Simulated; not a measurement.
# Calculated records

## Core levels around SnV (split vacancy) in C (Fd-3m)

The cell holds 63 atoms: 62 C and 1 Sn. Its edges and angles: a = 7.120 Å, b = 7.120 Å, c = 7.120 Å, α = 90.0°, β = 90.0°, γ = 90.0°. It derives from C (space group Fd-3m). Nearest the centre at fractional (0.438, 0.438, 0.562): Sn63 at 0.00 Å, C41 at 2.09 Å, C37 at 2.09 Å, C59 at 2.09 Å, C12 at 2.09 Å, C26 at 2.09 Å, C22 at 2.09 Å, C44 at 2.68 Å.

| Quantity | Value |
| --- | --- |
| method | plane-wave PAW DFT, r2SCAN; core-level binding energies by total-energy differences with a full core hole, atom by atom |
| program | unnamed code |
| settings | cutoff 500 eV, 1×1×1 k-mesh, smearing width 0.01 eV, host energy dense -251.556 eV/atom, host miss at planned k 0.0976385 eV/atom, planned k 1x1x1 Gamma-centred, labelled C_a: 54, Sn_b: 62, C_c: 40, C_d: 43, C_e: 14, C_f: 53, PAW set soft 2, cell from the host's, relaxed in a run of its own |
| cost | 1 run, 2.1 min in all on 4 threads of Arm Neoverse V2, shared host (the runs of this entry) |
| notes | In doubt: the core-hole state may not be the lowest, which bears on core levels. The run is spin-polarised, with a total moment of 2.00 μB a cell (absolute 2.35). One k-point samples the zone, so gaps and level spacings can miss the band edges. The program’s warnings: locked moment state unchecked and stability check not made. Limits: sampling at the zone centre alone can move energies of charged and open-shell states by tenths of an eV or more in cells of this size; the images are only 7.1 Å apart; r2SCAN makes the gap too small and tends to spread out bound carriers; spin–orbit coupling, which can matter with heavy atoms, is left out. |
| shift of C 1s on C41, 2.1 Å from the centre | -1.74 eV |
| shift of C 1s on C44, 2.7 Å from the centre | -0.10 eV |
| shift of C 1s on C54, 3.6 Å from the centre | -0.03 eV |
| shift of C 1s on C15, 3.2 Å from the centre | -0.00 eV |

The largest shift is -1.74 eV, on C41: a lower binding energy, as for an atom that has gained charge or whose hole is screened by the defect's electrons. Total-energy differences hold the final-state screening. The far atom is only some ångströms off, so it stands for the bulk roughly; holes see their images.

[Hosts, paths, dates, database ids (printed as entryN), source tags and the programs' standing remarks are cut or masked in the printed files.]
